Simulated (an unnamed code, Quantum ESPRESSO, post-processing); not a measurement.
# honeycomb GeS, 1 layer: response to a perpendicular field, part 5 of 6

Wanted: polarisability and gap of honeycomb GeS, 1 layer against a perpendicular field.

Quantum ESPRESSO 7.5; plane-wave DFT, PBE, GBRV ultrasoft pseudopotentials; geometry and cross-check by the unnamed code with PAW datasets.

So far. Step 11 (Ground state: field -0.2 V/Å): The dipole goes from 0.0427 to -0.0014 e Å, 0.2206 e Å per V/Å. Step 12 (Potential by pp.x): The slope in the vacuum is -0.200 eV/Å for an applied -0.20 V/Å, as it should be.

### 13. Bands along a path: field -0.2 V/Å

The input, f3.bands.in:

```
&control
  prefix = 'f3.bands'
  outdir = './out'
  pseudo_dir = './pseudo'
  calculation = 'bands'
  tefield = .true.
  dipfield = .true.
/
&system
  ibrav = 0
  nat = 2
  ntyp = 2
  ecutwfc = 40
  ecutrho = 200
  occupations = 'smearing'
  smearing = 'fd'
  degauss = 0.004
  edir = 3
  emaxpos = 0.97
  eopreg = 0.04
  eamp = -0.00388938
  nbnd = 16
/
&electrons
  conv_thr = 1e-07
  mixing_beta = 0.4
  electron_maxstep = 120
  mixing_mode = 'local-TF'
/
ATOMIC_SPECIES
  S   32.0600  s_pbe_v1.4.uspp.F.UPF
  Ge  72.6300  ge_pbe_v1.4.uspp.F.UPF
CELL_PARAMETERS angstrom
  3.49056635012649 0.00000000000000 -0.00000000000000
  -1.74528317506324 3.02291913280466 -0.00000000000000
  -0.00000000000000 -0.00000000000000 18.36000000000000
ATOMIC_POSITIONS crystal
  S   0.666666666667 0.333333333333 0.463102256813
  Ge  0.333333333333 0.666666666667 0.536897743187
K_POINTS crystal_b
4
  0.0000000000 0.0000000000 0.0000000000 14
  0.5000000000 0.0000000000 0.0000000000 14
  0.3333333333 0.3333333333 0.0000000000 14
  0.0000000000 0.0000000000 0.0000000000 1
```

Command:

```
> cp -r out/f3.save out/f3.bands.save
> cp out/f3.xml out/f3.bands.xml
> OMP_NUM_THREADS=1 mpirun -n 4 pw.x -nk 4 -in f3.bands.in > f3.bands.out
```

Numbers of over 12 decimals in the logs are rounded to 6 here.

The program printed:

```text
[banner, memory and clock lines left out]
Program PWSCF v.7.5 starts
[citation notice left out]

[...]
bravais-lattice index     =            0
     lattice parameter (alat)  =       6.5962  a.u.
     unit-cell volume          =    1307.3495 (a.u.)^3
     number of atoms/cell      =            2
     number of atomic types    =            2
     number of electrons       =        20.00
     number of Kohn-Sham states=           16
     kinetic-energy cutoff     =      40.0000  Ry
     charge density cutoff     =     200.0000  Ry
     Exchange-correlation=  SLA  PW   PBX  PBC
                           (   1   4   3   4   0   0   0)

[...]
PseudoPot. # 1 for S  read from file:
     ./pseudo/s_pbe_v1.4.uspp.F.UPF
     Pseudo is Ultrasoft + core correction, Zval =  6.0
     Generated by new atomic code, or converted to UPF format
     Using radial grid of  907 points,  6 beta functions with:
                l(1) =   0
                l(2) =   0
                l(3) =   1
                l(4) =   1
                l(5) =   2
                l(6) =   2
     Q(r) pseudized with  8 coefficients,  rinner =    1.300   1.300   1.300
                                                       1.300   1.300

     PseudoPot. # 2 for Ge read from file:
     ./pseudo/ge_pbe_v1.4.uspp.F.UPF
     Pseudo is Ultrasoft + core correction, Zval = 14.0
     Generated by new atomic code, or converted to UPF format
     Using radial grid of  873 points,  6 beta functions with:
                l(1) =   0
                l(2) =   0
                l(3) =   1
                l(4) =   1
                l(5) =   2
                l(6) =   2
     Q(r) pseudized with  8 coefficients,  rinner =    1.400   1.400   1.400
                                                       1.400   1.400

     atomic species   valence    mass     pseudopotential
     S                 6.00    32.06000     S ( 1.00)
     Ge               14.00    72.63000     Ge( 1.00)

     No symmetry found

[...]
number of k points=    43  Fermi-Dirac smearing, width (Ry)=  0.0040
[...]
Dense  grid:    62455 G-vectors     FFT dimensions: (  30,  30, 160)

     Smooth grid:    44677 G-vectors     FFT dimensions: (  27,  27, 144)

     The potential is recalculated from file :
     ./out/f3.bands.save/charge-density

     negative rho (up, down):  4.410E-05 0.000E+00

     Adding external electric field

     Computed dipole along edir(3) :
        Dipole               -0.0026 Ry au,         -0.0066 Debye
        Dipole field         -0.0000 Ry au,

        E field amplitude [Ha a.u.]: -3.8894E-03
        Potential amp.       -0.2574 Ry
        Total length         33.3076 bohr

     Starting wfcs are   13 randomized atomic wfcs +    3 random wfcs

     Band Structure Calculation
     Davidson diagonalization with overlap

     ethr =  5.00E-10,  avg # of iterations = 38.7

     End of band structure calculation

          k = 0.0000 0.0000 0.0000 (  5649 PWs)   bands (ev):

   -27.0325 -27.0325 -26.9713 -26.9713 -26.9605 -17.0014  -9.6875  -3.9146
    -3.9146  -3.8038  -0.5145   1.4048   1.6697   1.6697   2.5266   3.1505

          k = 0.0357 0.0206 0.0000 (  5649 PWs)   bands (ev):

   -27.0326 -27.0322 -26.9715 -26.9713 -26.9603 -16.9863  -9.6808  -4.0576
    -3.9384  -3.7673  -0.4302   1.4268   1.6170   1.6940   2.5510   3.1721

[...]
```

This step gave:

| Quantity | Value |
| --- | --- |
| valence top, on the run's zero | -3.515 eV |
| conduction bottom, on the run's zero | -1.028 eV |
| gap by band count | 2.487 eV |

Band numbers count within the set of bands kept for display. The electronic bands at the labelled points (eV, zero at the highest filled level of the SCF mesh; v1 is the highest filled band, c1 the lowest empty one):

| point | v4 | v3 | v2 | v1 | c1 | c2 | c3 | c4 |
| --- | --- | --- | --- | --- | --- | --- | --- | --- |
| Γ | -6.17 | -0.40 | -0.40 | -0.28 | 3.01 | 4.92 | 5.19 | 5.19 |
| halfway | -6.14 | -2.92 | -1.18 | -0.03 | 2.85 | 5.05 | 5.70 | 5.99 |
| M | -7.33 | -2.94 | -1.77 | -0.85 | 2.58 | 4.16 | 5.63 | 7.18 |
| halfway | -7.25 | -3.31 | -2.31 | -0.71 | 3.00 | 4.95 | 4.96 | 7.72 |
| K | -7.22 | -3.98 | -2.17 | -0.70 | 2.69 | 4.87 | 5.83 | 9.01 |
| halfway | -6.23 | -2.92 | -1.99 | 0.00 | 3.38 | 4.88 | 5.45 | 6.32 |
| Γ | -6.17 | -0.40 | -0.40 | -0.28 | 3.01 | 4.92 | 5.19 | 5.19 |

The electronic bands as a text plot (rows in eV, shown from -7.3 to 6.7 only):

```
    6.4 |+ ++++++   +++                            +++   +++++  +
    5.8 |++     ++++++++++++++++      ++++++++++++++  +++++   +++
    5.2 |+++++++ ++++           ++++++              +++++++++++++
    4.6 |    ++++    +++++      +++ ++++++++++++++++++  +++++
    4.0 |                 ++++++
    3.5 |  ++++++                              +++++++++++++++
    2.9 |++      ++++         +++++++++++++++++               +++
    2.3 |            +++++++++
    1.7 |
    1.1 |
    0.5 |
    0.0 |***************                       ******************
   -0.6 |********       ***********************            ******
   -1.2 |    *   ******                                 ******
   -1.8 |     **       *********                    **** **
   -2.4 |       ***             ***************    *    *
   -3.0 |          ****************            *********
   -3.5 |                          ***      ***
   -4.1 |                             ******
   -4.7 |
   -5.3 |
   -5.9 | **********                                  **********
   -6.5 |*          ****                         *****          *
   -7.0 |               *************************
         Γ                   M           K                      Γ
```

Upper empty bands that drop with the field can be states of the vacuum, held by the sawtooth; they depend on the cell's width.

Along this path the valence top lies between K and Γ and the conduction bottom between Γ and M.

### 14. Valence density

plot_num = 0 writes the valence density.

The input, f0.rho.in:

```
&inputpp
  prefix = 'f0'
  outdir = './out'
  filplot = 'f0.rho.dat'
  plot_num = 0
/
```

Command:

```
> OMP_NUM_THREADS=1 mpirun -n 4 pp.x -in f0.rho.in > f0.rho.out
```

The program printed:

```text
[banner, memory and clock lines left out]
Program POST-PROC v.7.5 starts

          URL

     ./out/f0.save/

     IMPORTANT: XC functional enforced from input :
     Exchange-correlation= PBE
                           (   1   4   3   4   0   0   0)
     Any further DFT definition will be discarded
     Please, verify this is what you really want

     negative rho (up, down):  4.463E-05 0.000E+00

     Adding external electric field

     Computed dipole along edir(3) :
        Dipole                0.0808 Ry au,          0.2053 Debye
        Dipole field          0.0008 Ry au,

        Potential amp.       -0.0517 Ry
        Total length         33.3076 bohr

     Calling punch_plot, plot_num =   0
     Writing data to file  f0.rho.dat
     Message from routine chdens:
     namelist plot not found or invalid, exiting
```

Read from the output:

| Item | Value |
| --- | --- |
| electrons by integration | 20.00 e |

Mean over planes. Valence density, planar mean against z:

| z (Å) | valence density, planar mean (e/Å³) |
| --- | --- |
| 5 | 4.9e-5 |
| 6 | 9.6e-4 |
| 7 | 0.0214 |
| 8 | 0.292 |
| 9 | 0.420 |
| 10 | 1.50 |
| 11 | 0.0727 |
| 12 | 0.00573 |
| 13 | 4.1e-4 |
| 14 | 2.9e-5 |

Valence density in the ca plane at fractional y = 0.333, with atoms of S within 0.2 Å of it. It is the smooth field of the valence electrons, not physical close to the nuclei.

Values in units of 1e-1 e/Å³, 5 rows by 16 columns, each cell a mean:
```
0.0 0.0 0.0 0.0 0.0 0.1 2.1 8.2 3.3 0.5 0.1 0.0 0.0 0.0 0.0 0.0
0.0 0.0 0.0 0.0 0.0 0.1 4.1 8.6 4.4 0.3 0.0 0.0 0.0 0.0 0.0 0.0
0.0 0.0 0.0 0.0 0.0 0.1 2.2 8.1 3.3 0.5 0.1 0.0 0.0 0.0 0.0 0.0
0.0 0.0 0.0 0.0 0.0 0.0 0.4 2.0 2.7 1.2 0.1 0.0 0.0 0.0 0.0 0.0
0.0 0.0 0.0 0.0 0.0 0.0 0.4 1.8 2.6 1.2 0.1 0.0 0.0 0.0 0.0 0.0
```
Columns run along c (18.4 Å), rows up along a (3.5 Å). Atoms in or near the plane, at fractional coordinates: S at (0.46, 0.67).

The density integrates to 20.000 electrons, as the 20 of the input ask.

### 15. Valence density

The input, f2.rho.in:

```
&inputpp
  prefix = 'f2'
  outdir = './out'
  filplot = 'f2.rho.dat'
  plot_num = 0
/
```

Command:

```
> OMP_NUM_THREADS=1 mpirun -n 4 pp.x -in f2.rho.in > f2.rho.out
```

### 16. Charge moved by a field of 0.2 V/Å

Numbers from this step:

| Property | Result |
| --- | --- |
| largest charge moved across a plane | 0.001118 e/Å² |
| dipole step | -0.7526 eV |

Planar mean against z:

| z (Å) | planar mean (e/Å³) |
| --- | --- |
| 2 | 1.1e-8 |
| 3 | 1.1e-7 |
| 4 | 1.0e-6 |
| 5 | 9.4e-6 |
| 6 | 7.6e-5 |
| 7 | 4.5e-4 |
| 8 | 4.7e-4 |
| 9 | 3.9e-5 |
| 10 | -7.4e-5 |
| 11 | -6.9e-4 |
| 12 | -2.7e-4 |
| 13 | -4.8e-5 |
| 14 | -6.2e-6 |
| 15 | -6.7e-7 |
| 16 | -6.8e-8 |

The running integral, electrons below z by z:

| z (Å) | running integral, electrons below z (e/Å²) |
| --- | --- |
| 3 | 5.3e-8 |
| 4 | 5.1e-7 |
| 5 | 4.8e-6 |
| 6 | 4.1e-5 |
| 7 | 2.8e-4 |
| 8 | 9.0e-4 |
| 9 | 0.00112 |
| 10 | 0.00102 |
| 11 | 6.3e-4 |
| 12 | 1.4e-4 |
| 13 | 2.1e-5 |
| 14 | 2.5e-6 |
| 15 | 2.6e-7 |
| 16 | 2.5e-8 |

### 17. Polarisability from the dipole between 0 and 0.1 V/A

This step gave:

```
change of slope in the vacuum : 0.09999 eV/Å
polarisability a cell         : 3.157 Å³
sheet polarisability 4πα/A    : 3.760 Å
```

Change of the potential energy, second field less first against z:

z (Å), change of the potential energy, second field less first (eV) and a bar from the least value:
```
        0     -0.381 ######
        1     -0.646 
        2     -0.546 ##
        3     -0.446 #####
        4     -0.346 #######
        5     -0.246 ##########
        6     -0.147 ############
        7     -0.057 ##############
        8     -0.007 ################
        9      0.000 ################
       10      0.003 ################
       11      0.020 ################
       12      0.086 ##################
       13      0.179 ####################
       14      0.278 #######################
       15      0.378 #########################
       16      0.478 ############################
       17      0.578 ##############################
       18      0.299 #######################
```

### 18. Dipole against field

Dipole along the normal, dipole moment against applied field:

| applied field (V/Å) | dipole along the normal, dipole moment (e·Å) |
| --- | --- |
| -0.200 | -0.00137 |
| 0.000 | 0.0427 |
| 0.100 | 0.0647 |
| 0.200 | 0.0866 |

### 19. The same in the unnamed code: field 0.1 V/Å

A second code with its own PAW datasets, on the same atoms.

Level of this step: plane-wave DFT, PBE, unnamed-code PAW (unnamed code).

The input, input.yaml:

```yaml
crystal:
  lattice:
    - [3.4905663501, 0.0, 0.0]
    - [-1.7452831751, 3.0229191328, 0.0]
    - [0.0, 0.0, 18.36]
  atoms:
    - { symbol: S, position: [0.6666666667, 0.3333333333, 0.4631022568] }
    - { symbol: Ge, position: [0.3333333333, 0.6666666667, 0.5368977432] }
kpoints:
  mp_grid: { grid: [12, 12, 1] }
hamiltonian:
  xc: pbe
scf:
  occupations: { method: fermi_dirac, width: 0.054 }
  convergence: { dr2_threshold: 1.0e-09 }
efield:
  axis: 3
  dipole_correction: true
  ramp_position: 0.97
  ramp_width: 0.04
  amplitude: 0.1
output:
  write_potential: true
  write_density: true
  volumetric_format: npy
```

Command:

```
> dft run input.yaml --threads 4 --pin off --max-ram 8192MiB --backend cpu --events-out ev --progress --plain --runs-dir out
```

The program printed:

```text
[...]
Crystal: 2 atoms, lattice volume = 193.729 Å³
Basis set: ecut = 420 eV, 3775 PW (Γ)
Bands: 14, of which v1, the nominal top of the filled ones, is band 10 counted from 1 (9 counted from 0)
Symmetry: 6 space group operations
[...]
k-points: 19 of 144 (time reversal used)
[...]
SCF iter   1: F=—  HF=-5197.705103 eV  |F-HF|=—  |Δ(HF+E_count)|=         —  Δρ=1.73e-2  dr2=1.09e0  ethr=3.10e-3  p=0.022 e·Å  D=2.04e-2 V/Å  ΔV_dip=-0.37 eV  dr2_dipole=7.59e-2  V_vac-E_F(+/−)=6.11/4.81 eV  ⟨swp⟩=6.6  Hψ=1752  notcnv=0
[...]
SCF iter  10: F=-5197.479380 eV  HF=-5197.479380 eV  |F-HF|=3.22e-10  |Δ(HF+E_count)|=   1.15e-9  Δρ=2.91e-7  dr2=2.96e-10  ethr=5.00e-12  p=0.065 e·Å  D=6.08e-2 V/Å  ΔV_dip=-1.12 eV  dr2_dipole=3.60e-11  V_vac-E_F(+/−)=5.12/4.57 eV  ⟨swp⟩=4.5  Hψ=823  notcnv=0
SCF 1 converged in 10 iterations: F = -5197.479380 eV  dr2 = 2.96e-10
[...]
WARN: The output density's exchange-correlation potential varies sharply where the density is thin. Do not read a vacuum level from v_tot or v_xc, or from such a field of the output density. On a cell that repeats whose density bears no net charge and no dipole along the vacuum's axis use v_es (v_loc + v_h of the components); under efield.dipole_correction with no amplitude use v_es + v_field, which holds any externa [...]
SCF converged after 10 iterations
Free energy (F): -5197.479380 eV
[...]
Internal energy: -5197.479380 eV  (E = F + TS)
E sigma→0 (E₀):  -5197.479380 eV
Fermi energy:    -2.133800 eV
Dipole field:    D = 0.060791 V/Å  (p = 0.065084 e·Å, saw-weighted, corrected)
Work function:   not extracted (applied field tilts the vacuum); planar V_es + V_field profile in the machine report
[...]
--- Band table (eV; the first three rows and the last of 19) ---
  k-point 0: bands = [... 6 lower, -9.5843, -3.8156, -3.8156, -3.7026, -0.3643, 1.7750, 1.7750, 2.3090]
  k-point 1: bands = [... 6 lower, -9.5501, -4.4167, -3.9396, -3.6045, -0.0089, 1.5299, 1.8976, 2.4546]
  k-point 2: bands = [... 6 lower, -9.4898, -5.4689, -4.2447, -3.4948, 0.0021, 1.5537, 2.1414, 2.8040]
  k-point 18: bands = [... 6 lower, -10.6341, -7.4060, -5.5990, -4.1102, -0.7239, 1.4747, 2.4424, 5.6190]
```

Wall time 1.7 s (4 threads); peak memory 0.4 GiB; 6.3 s of CPU time.

This step gave:

- free energy: -5197.4794 eV
- Fermi energy: -2.134 eV
- gap by band count: 2.520 eV
- dipole along the normal: 0.06508 e·Å

At 0.1 V/Å the unnamed code's dipole is 0.0651 e Å against 0.0647 from pw.x.

### 20. The same in the unnamed code: field -0.1 V/Å

input.yaml is the input of step 19 with these lines changed:

```diff
@@ -20,3 +20,3 @@
   ramp_width: 0.04
-  amplitude: 0.1
+  amplitude: -0.1
 output:
```

The program printed:

```text
[...]
Crystal: 2 atoms, lattice volume = 193.729 Å³
Basis set: ecut = 420 eV, 3775 PW (Γ)
Bands: 14, of which v1, the nominal top of the filled ones, is band 10 counted from 1 (9 counted from 0)
Symmetry: 6 space group operations
[...]
k-points: 19 of 144 (time reversal used)
[...]
--- Band table (eV; the first three rows and the last of 19) ---
  k-point 0: bands = [... 6 lower, -9.6428, -3.8683, -3.8683, -3.7616, -0.4486, 1.7159, 1.7159, 1.7891]
  k-point 1: bands = [... 6 lower, -9.6088, -4.4663, -3.9924, -3.6681, -0.0970, 1.4698, 1.8382, 1.9357]
  k-point 2: bands = [... 6 lower, -9.5486, -5.5185, -4.2976, -3.5589, -0.0730, 1.4500, 2.0813, 2.3481]
  k-point 18: bands = [... 6 lower, -10.6919, -7.4594, -5.6431, -4.1763, -0.7879, 1.3995, 2.3686, 5.5507]
[key lines of the parts left out:]
SCF converged after 10 iterations
Free energy (F): -5197.470757 eV
Fermi energy:    -2.197460 eV
Dipole field:    D = 0.019737 V/Å  (p = 0.021130 e·Å, saw-weighted, corrected)
```

It took 1.7 s on 4 threads; peak memory 0.4 GiB.

Numbers from this step:

| Item | Value |
| --- | --- |
| free energy | -5197.4708 eV |
| Fermi energy | -2.197 eV |
| gap by band count | 2.519 eV |
| dipole along the normal | 0.02113 e·Å |

### 21. Dipole against field, the unnamed code

Dipole along the normal, dipole moment against applied field:

| applied field (V/Å) | dipole along the normal, dipole moment (e·Å) |
| --- | --- |
| -0.1000 | 0.0211 |
| 0.0000 | 0.0431 |
| 0.1000 | 0.0651 |

(Part 5 of 6 ends here.)

[Logs are printed without paths, hosts, clocks, repeated set-up lines and the standing remarks that a program may print on its own settings, such as how far it seeks lower states.]

[Hosts, paths, dates, database ids (printed as entryN), source tags and the programs' standing remarks are cut or masked in the printed files.]

[Maps of the electrostatic potential energy from the unnamed code leave out the sawtooth potential of an applied field or a dipole correction, so their vacuum need not be flat; planar profiles and work functions include it.]
